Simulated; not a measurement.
# A thicker film of BaF2 (111) from two thinner ones

In a field along its normal an insulating film takes a dipole p. Written as a length, p/(ε₀AE), it should grow by 1 − 1/ε for each ångström added.

How it was computed: unnamed code, plane waves with PAW datasets (the program's set soft_2), PBE; fluorite films relaxed at a bulk in-plane lattice constant near the measured one, then held in weak fields of both signs with a dipole correction (A is the cell's area, E the outer field).

| run | distance between the outer atoms (Å) | p/(ε₀AE) (Å) |
| --- | --- | --- |
| 2 units | 5.259 | 4.237 |
| 3 units | 8.897 | 6.312 |
| 5 units | 16.158 | ? |

**Question.** What value belongs in the row marked “?”, and how far can the other rows tell?

Two rows fix a line: slope = (6.312 − 4.237) / (8.897 − 5.259) = 0.5704, intercept 1.2372. That slope means ε = 1/(1 − 0.5704) = 2.33. At 16.158 it gives 0.5704 × 16.158 + 1.2372 = 10.454 Å, beyond the rows fitted. Rounding of the rows alone allows about ±0.004 Å there; two rows can't show whether the line holds.

The run itself gives 10.475 Å: a miss of +0.021 Å, or 0.2 % of the value. The length is met to within 1 %, though ε is more sensitive than the length: the two thickest films give ε = 2.34.

Caveats: This is the electronic response alone. A unit is one step of the cut along the normal (a plane, a pair of planes or a cell), and the layers relax along it, away from their bulk spacing where the functional's lattice constant differs from the one held.

Measured cost of this study's runs, whether or not they are used above (BaF2), all on 4 threads of Arm Neoverse V1, shared host:

| run | level | atoms | k-mesh | cutoff | runs | wall time |
| --- | --- | --- | --- | --- | --- | --- |
| relaxation of atoms | PBE | 6 | 6×6×1 | 420 eV | 3 | 9.6 to 15 s each |
| SCF | PBE | 6 | 6×6×1 | 420 eV | 2 | 4.1 to 4.6 s each |
| relaxation of atoms | PBE | 9 | 6×6×1 | 420 eV | 3 | 16 to 31 s each |
| SCF | PBE | 9 | 6×6×1 | 420 eV | 2 | 6.8 to 6.9 s each |
| relaxation of atoms and DOS | PBE | 15 | 6×6×1 | 420 eV | 1 | 74 s |
| SCF | PBE | 15 | 6×6×1 | 420 eV | 2 | 16 s each |
| relaxation of atoms | PBE | 15 | 6×6×1 | 420 eV | 2 | 45 to 46 s each |
| SCF and bands | PBE | 3 | 8×8×8 | 420 eV | 1 | 1.3 s |
| align-bands (post-processing) | PBE | 15 | – | – | 2 | 0.07 to 0.08 s each |
| SCF | HSE06 | 3 | 6×6×6 | 420 eV | 1 | 11 s |
